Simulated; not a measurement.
# HfB2/AlN/NbN: conductance for both polarities, part 2 of 6

Wanted: the change of resistance of HfB2/AlN/NbN with the barrier's polarity. The lower electrode is HfB2 AlB2(0001), the upper one NbN rock salt(111); the barrier is AlN zinc blende(111) (whole bilayers). In the first transport cell, after relaxation, the nearest pair of electrode and barrier is B–N at 1.61 Å, along the normal, at the lower face and Nb–Al at 3.17 Å, at a slant, at the upper one. All share a net of side 3.15 Å, which strains the lower electrode by +0.0 %, the upper one by +0.8 % and the barrier by +1.2 %, against typed lattice constants near PBE's. The first steps treat the bulk electrodes alone.

PBE DFT, plane waves, PAW files (the session's first sound run).

So far: Set-up; The strained electrode, 3 atoms, electrode HfB2 AlB2(0001); The strained electrode, 6 atoms, electrode NbN rock salt(111).

### Step 4. Relaxation, box 37.1 Å, polarity N face on the lower electrode

System of this step: HfB2/AlN/NbN. The cell holds 18 atoms: 2 Hf, 4 B, 6 N, 4 Al and 2 Nb. Cell: a = 3.150 Å, b = 3.150 Å, c = 37.085 Å, α = 90.0°, β = 90.0°, γ = 120.0°. Vacuum lies along c.

Tunnelling depends exponentially on distance, so the interfaces are relaxed first. A short slab in vacuum serves: only the barrier and the layers next to it are taken over, and later cells can add or drop layers in the barrier's middle. The dipole correction removes the field that unlike faces would set up across the vacuum.

File input.yaml:

```yaml
crystal:
  lattice:
    - [3.15, 0.0, 0.0]
    - [-1.575, 2.7279800219, 0.0]
    - [0.0, 0.0, 37.0847902632]
  atoms:
    - { symbol: Hf, position: [0.0, 0.0, 0.2157218618] }
    - { symbol: B, position: [0.33333333, 0.66666667, 0.2627761929] }
    - { symbol: B, position: [0.66666667, 0.33333333, 0.2627761929] }
    - { symbol: Hf, position: [0.0, 0.0, 0.309830524] }
    - { symbol: B, position: [0.33333333, 0.66666667, 0.3568848551] }
    - { symbol: B, position: [0.66666667, 0.33333333, 0.3568848551] }
    - { symbol: "N", position: [0.33333333, 0.66666667, 0.4000292275] }
    - { symbol: Al, position: [0.66666667, 0.33333333, 0.4170052238] }
    - { symbol: "N", position: [0.66666667, 0.33333333, 0.4679332128] }
    - { symbol: Al, position: [0.0, 0.0, 0.4849092091] }
    - { symbol: "N", position: [0.0, 0.0, 0.5358371981] }
    - { symbol: Al, position: [0.33333333, 0.66666667, 0.5528131944] }
    - { symbol: "N", position: [0.33333333, 0.66666667, 0.6037411834] }
    - { symbol: Al, position: [0.66666667, 0.33333333, 0.6207171797] }
    - { symbol: Nb, position: [0.0, 0.0, 0.6816281727] }
    - { symbol: "N", position: [0.33333333, 0.66666667, 0.7158448278] }
    - { symbol: Nb, position: [0.66666667, 0.33333333, 0.750061483] }
    - { symbol: "N", position: [0.0, 0.0, 0.7842781382] }
kpoints:
  mp_grid: { grid: [8, 8, 1] }
scf:
  occupations: { method: fermi_dirac, width: 0.1 }
  max_iter: 150
hamiltonian:
  xc: pbe
efield:
  axis: 3
  dipole_correction: true
relax:
  f_tol: 0.04
  max_steps: 90
output:
  forces: true
```

Launch:

```bash
$ dft run input.yaml --threads 4 --pin off --max-ram 12288MiB --backend cpu --events-out ev --progress --plain --runs-dir out
```

Numbers of over 12 decimals in the logs are rounded to 6 here.

The program printed:

```text
[...]
Crystal: 18 atoms, lattice volume = 318.675 Å³
Basis set: ecut = 420 eV, 6159 PW (Γ), exchange–correlation on 48×48×500 points (8 copies of the dense FFT grid, shifted against one another)
Bands: 84, of which v1, the nominal top of the filled ones, is band 66 counted from 1 (65 counted from 0)
Symmetry: 6 space group operations
[...]
k-points: 10 of 64 (time reversal used)
[...]
SCF iter   1: F=—  HF=-45637.300688 eV  |F-HF|=—  |Δ(HF+E_count)|=         —  Δρ=8.75e-3  dr2=3.06e0  ethr=1.77e-3  p=-0.082 e·Å  D=-4.64e-2 V/Å  ΔV_dip=1.72 eV  dr2_dipole=2.38e-2  V_vac-E_F(+/−)=6.89/5.18 eV  ⟨swp⟩=8.1  Hψ=4175  notcnv=0  defer=22
efield: sawtooth ramp at fractional position 0.9500 (placed from the atoms, in the widest stretch of the axis that holds none; the zero of the levels goes with the place), width 0.1000; the density the first Hamiltonian is built on has a dipole p = -0.082 e·Å; the dipole correction subtracts the counter field D = -4.64e-2 V/Å, which shifts the + side's vacuum level by +1.72 eV against the − side's; the planar-averaged density in the ramp window peaks in size at 1.5e-4 e/Å³
[...]
SCF iter   2: F=—  HF=-45637.153650 eV  |F-HF|=—  |Δ(HF+E_count)|=   1.47e-1  Δρ=4.47e-3  dr2=4.15e-1  ethr=1.77e-3  p=-0.140 e·Å  D=-7.95e-2 V/Å  ΔV_dip=2.95 eV  dr2_dipole=2.29e-2  V_vac-E_F(+/−)=7.63/4.68 eV  ⟨swp⟩=2.3  Hψ=1122  notcnv=0  defer=38
[...]
SCF iter   8: F=-45637.138064 eV  HF=-45637.138086 eV  |F-HF|=2.26e-5  |Δ(HF+E_count)|=   1.49e-6  Δρ=3.69e-5  dr2=1.61e-5  ethr=3.03e-8  p=-0.138 e·Å  D=-7.82e-2 V/Å  ΔV_dip=2.90 eV  dr2_dipole=6.46e-6  V_vac-E_F(+/−)=7.51/4.61 eV  ⟨swp⟩=5.6  Hψ=3031  notcnv=0
WARN: efield: at this solve's end the planar-averaged density reaches 1.63e-5 e/Å³ inside the ramp window [0.9230, 0.0770] (bound 1e-5 e/Å³); the window's nearer edge stands 5.15 Å from this solve's nearest atom along the axis. Its work functions, free energy, forces, stress, dipole, levels and responses can be off, and this figure does not tell by how much. A short vacuum, a low `basis.ecutwfc` or `basis.ecutrho_ratio` and negative occupations (`scf.occupations.method`) can put density there. See the manual's quickstart, § The vacuum guard
SCF 1 converged in 8 iterations: F = -45637.138064 eV  dr2 = 1.61e-5
[...]
relax step   1: F+E_penalty+E_count = -45637.13806374 eV  Δ(F+E_penalty+E_count) = +0.000e0 eV  max|allowed force component| = 5.243e0 eV/Å  Δτ_max = 0.0000 Å  (8 SCF iters, dr2 threshold 4.00e-5 eV, accepted)
[...]
SCF iter   1: F=—  HF=-45639.524106 eV  |F-HF|=—  |Δ(HF+E_count)|=         —  Δρ=1.72e-2  dr2=1.34e0  ethr=9.85e-4  p=-0.138 e·Å  D=-7.82e-2 V/Å  ΔV_dip=2.90 eV  dr2_dipole=4.45e-2  V_vac-E_F(+/−)=7.47/4.57 eV  ⟨swp⟩=1.7  Hψ=3703  notcnv=0  defer=30
efield: sawtooth ramp at fractional position 0.9500 (handed on by an earlier solve), width 0.1000; the density the first Hamiltonian is built on has a dipole p = -0.138 e·Å; the dipole correction subtracts the counter field D = -7.82e-2 V/Å, which shifts the + side's vacuum level by +2.90 eV against the − side's; the planar-averaged density in the ramp window peaks in size at 1.4e-5 e/Å³
[...]
SCF iter   2: F=—  HF=-45639.377369 eV  |F-HF|=—  |Δ(HF+E_count)|=   1.47e-1  Δρ=1.23e-2  dr2=7.15e-1  ethr=9.85e-4  p=-0.042 e·Å  D=-2.41e-2 V/Å  ΔV_dip=0.89 eV  dr2_dipole=2.05e-2  V_vac-E_F(+/−)=5.43/4.54 eV  ⟨swp⟩=4.1  Hψ=1942  notcnv=0  defer=30
[...]
SCF iter   8: F=-45639.197126 eV  HF=-45639.197128 eV  |F-HF|=2.55e-6  |Δ(HF+E_count)|=   1.29e-5  Δρ=1.45e-5  dr2=1.80e-6  ethr=4.91e-8  p=-0.083 e·Å  D=-4.69e-2 V/Å  ΔV_dip=1.74 eV  dr2_dipole=1.50e-6  V_vac-E_F(+/−)=6.33/4.59 eV  ⟨swp⟩=4.0  Hψ=2528  notcnv=0
[...]
SCF 2 converged in 8 iterations: F = -45639.197126 eV  dr2 = 1.80e-6
relax step   2: F+E_penalty+E_count = -45639.19712572 eV  Δ(F+E_penalty+E_count) = -2.059e0 eV  max|allowed force component| = 2.516e0 eV/Å  Δτ_max = 0.1995 Å  (8 SCF iters, dr2 threshold 1.00e-4 eV, accepted)
SCF iter   1: F=—  HF=-45639.644713 eV  |F-HF|=—  |Δ(HF+E_count)|=         —  Δρ=1.04e-2  dr2=4.42e0  ethr=3.10e-3  p=-0.083 e·Å  D=-4.69e-2 V/Å  ΔV_dip=1.74 eV  dr2_dipole=5.34e0  V_vac-E_F(+/−)=6.26/4.52 eV  ⟨swp⟩=4.1  Hψ=2009  notcnv=0  defer=37
efield: sawtooth ramp at fractional position 0.9482 (placed anew in the vacuum of the place that an earlier solve handed on: the zero of the levels moves with the ramp), width 0.1000; the density the first Hamiltonian is built on has a dipole p = -0.083 e·Å; the dipole correction subtracts the counter field D = -4.69e-2 V/Å, which shifts the + side's vacuum level by +1.74 eV against the − side's; the planar-averaged density in the ramp window peaks in size at 9.6e-6 e/Å³
[...]
SCF iter   2: F=—  HF=-45639.599195 eV  |F-HF|=—  |Δ(HF+E_count)|=   4.55e-2  Δρ=7.46e-3  dr2=3.71e-1  ethr=3.10e-3  p=-0.053 e·Å  D=-3.01e-2 V/Å  ΔV_dip=1.11 eV  dr2_dipole=1.13e-2  V_vac-E_F(+/−)=5.70/4.59 eV  ⟨swp⟩=2.0  Hψ=1330  notcnv=0  defer=40
[...]
SCF iter   7: F=-45639.504366 eV  HF=-45639.504393 eV  |F-HF|=2.67e-5  |Δ(HF+E_count)|=   4.03e-6  Δρ=7.15e-5  dr2=3.55e-5  ethr=7.58e-8  p=-0.055 e·Å  D=-3.10e-2 V/Å  ΔV_dip=1.15 eV  dr2_dipole=5.71e-7  V_vac-E_F(+/−)=5.72/4.58 eV  ⟨swp⟩=3.7  Hψ=3332  notcnv=0
[...]
SCF 3 converged in 7 iterations: F = -45639.504366 eV  dr2 = 3.55e-5
relax step   3: F+E_penalty+E_count = -45639.50436622 eV  Δ(F+E_penalty+E_count) = -3.072e-1 eV  max|allowed force component| = 6.452e-1 eV/Å  Δτ_max = 0.1906 Å  (7 SCF iters, dr2 threshold 1.00e-4 eV, accepted)
[...]
relax step   4: F+E_penalty+E_count = -45639.56039701 eV  Δ(F+E_penalty+E_count) = -5.603e-2 eV  max|allowed force component| = 3.638e-1 eV/Å  Δτ_max = 0.1950 Å  (8 SCF iters, dr2 threshold 2.74e-5 eV, accepted)
[...]
relax step   5: F+E_penalty+E_count = -45639.54436768 eV  Δ(F+E_penalty+E_count) = +1.603e-2 eV  max|allowed force component| = 4.500e-1 eV/Å  Δτ_max = 0.1596 Å  (8 SCF iters, dr2 threshold 8.70e-6 eV, rejected (line search))
[...]
SCF iter  10: F=-45639.583027 eV  HF=-45639.583027 eV  |F-HF|=1.58e-8  |Δ(HF+E_count)|=   1.00e-7  Δρ=2.92e-6  dr2=5.10e-8  ethr=7.58e-11  p=-0.066 e·Å  D=-3.75e-2 V/Å  ΔV_dip=1.39 eV  dr2_dipole=2.19e-12  V_vac-E_F(+/−)=5.94/4.55 eV  ⟨swp⟩=4.2  Hψ=3722  notcnv=0
[...]
SCF 6 converged in 10 iterations: F = -45639.583027 eV  dr2 = 5.10e-8
relax step   6: F+E_penalty+E_count = -45639.58302701 eV  Δ(F+E_penalty+E_count) = -2.263e-2 eV  max|allowed force component| = 3.706e-2 eV/Å  Δτ_max = 0.0627 Å  (10 SCF iters, accepted)
SCF converged after 10 iterations
Free energy (F): -45639.583027 eV
[...]
Internal energy: -45639.430149 eV  (E = F + TS)
E sigma→0 (E₀):  -45639.506588 eV
Entropy (-TS):   -0.152878 eV (-8.493 meV/atom)
Fermi energy:    6.732483 eV
Dipole field:    D = -0.037461 V/Å  (p = -0.065973 e·Å, saw-weighted, corrected)
Work function:   Φ+ = 5.9395 eV   Φ− = 4.5500 eV
Levels:          The Fermi level and band energies are counted from a zero that moves with the ramp; work functions are not
Vacuum region:   at the solve's end the planar-averaged density reaches 1.34e-5 e/Å³ inside the ramp window [0.9212, 0.0751] (bound 1e-5 e/Å³)
[...]
--- Forces (eV/Å), atoms counted from 1 ---
  atom   1  Hf     0.00000000     0.00000000     0.00488685
  atom   2  B     -0.00000000    -0.00000000    -0.00682927
  atom   3  B      0.00000000     0.00000000     0.00159338
  atom   4  Hf     0.00000000     0.00000000    -0.00865504
  atom   5  B     -0.00000000    -0.00000000     0.01946072
  atom   6  B     -0.00000000     0.00000000     0.00708228
  atom   7  N      0.00000000    -0.00000000    -0.03615328
  atom   8  Al     0.00000000     0.00000000     0.00515761
  atom   9  N      0.00000000    -0.00000000    -0.01513606
  atom  10  Al     0.00000000     0.00000000     0.01753504
  atom  11  N      0.00000000    -0.00000000    -0.02383609
  atom  12  Al     0.00000000     0.00000000     0.03707381
  atom  13  N      0.00000000    -0.00000000    -0.00366403
  atom  14  Al     0.00000000     0.00000000     0.00309634
  atom  15  Nb     0.00000000    -0.00000000    -0.02248302
  atom  16  N      0.00000000     0.00000000     0.02189699
  atom  17  Nb     0.00000000    -0.00000000     0.01142331
  atom  18  N      0.00000000    -0.00000000    -0.01224634
  max |Σ_I F_I| component: 2.03e-4 eV/Å
--- Relaxed structure (6 steps of the walk, 5 accepted, 0 SCFs on fresh bases) ---
  F+E_penalty+E_count = -45639.58302701 eV   max|allowed force component| = 3.706e-2 eV/Å
  atoms:
    - { symbol: Hf, position: [-5.131101178843783e-18, 0, 0.212322] }
    - { symbol: B, position: [0.333333, 0.666667, 0.258191] }
    - { symbol: B, position: [0.666667, 0.333333, 0.256954] }
    - { symbol: Hf, position: [-4.5353394111889816e-18, 0, 0.306826] }
    - { symbol: B, position: [0.333333, 0.666667, 0.356376] }
    - { symbol: B, position: [0.666667, 0.333333, 0.344040] }
    - { symbol: N, position: [0.333333, 0.666667, 0.399750] }
    - { symbol: Al, position: [0.666667, 0.333333, 0.415882] }
    - { symbol: N, position: [0.666667, 0.333333, 0.467117] }
    - { symbol: Al, position: [-1.0963188536555726e-18, 0, 0.484183] }
    - { symbol: N, position: [-6.263691541226954e-19, 0, 0.535422] }
    - { symbol: Al, position: [0.333333, 0.666667, 0.552437] }
    - { symbol: N, position: [0.333333, 0.666667, 0.603739] }
    - { symbol: Al, position: [0.666667, 0.333333, 0.622318] }
    - { symbol: Nb, position: [1.620198848509882e-17, 0, 0.692363] }
    - { symbol: N, position: [0.333333, 0.666667, 0.724484] }
    - { symbol: Nb, position: [0.666667, 0.333333, 0.761516] }
    - { symbol: N, position: [2.2250907748256897e-18, 0, 0.785752] }
```

Run time: 46 s. Hardware: 4 threads of Arm Neoverse V1, shared host; peak memory 0.98 GiB.

Relaxation path:

| step | energy less that of the first step (eV) | largest force component (eV/Å) |
| --- | --- | --- |
| 1 | 0.0000 | 5.2430 |
| 2 | -2.0591 | 2.5158 |
| 3 | -2.3663 | 0.6452 |
| 4 | -2.4223 | 0.3638 |
| 5 | -2.4063 | 0.4500 |
| 6 | -2.4450 | 0.0371 |

Relaxation step 5 was tried and not accepted.

The run keeps the 6 symmetry operations that it works with, so distortions that break them were not tested.

The atoms that moved most (Å):

| atom | dx | dy | dz | length |
| --- | --- | --- | --- | --- |
| B6 | 0.000 | 0.000 | -0.476 | 0.476 |
| Nb17 | 0.000 | 0.000 | 0.425 | 0.425 |
| Nb15 | 0.000 | 0.000 | 0.398 | 0.398 |
| N16 | 0.000 | 0.000 | 0.320 | 0.320 |
| B3 | 0.000 | 0.000 | -0.216 | 0.216 |
| B2 | 0.000 | 0.000 | -0.170 | 0.170 |
| Hf1 | 0.000 | 0.000 | -0.126 | 0.126 |
| Hf4 | 0.000 | 0.000 | -0.111 | 0.111 |

This step gave:

| Item | Value |
| --- | --- |
| free energy | -45639.5830 eV |
| Fermi energy | 6.732 eV |

The largest force component on a free atom ends at 0.037 eV/Å. At one or more of this run's solves the program warned of density in the dipole ramp over its bound, where dipole, forces and levels can be off.

(Part 2 of 6 ends here.)

[Logs are printed without paths, hosts, clocks, repeated set-up lines and the standing remarks that a program may print on its own settings, such as how far it seeks lower states.]

[Hosts, paths, dates, database ids (printed as entryN), source tags and the programs' standing remarks are cut or masked in the printed files.]
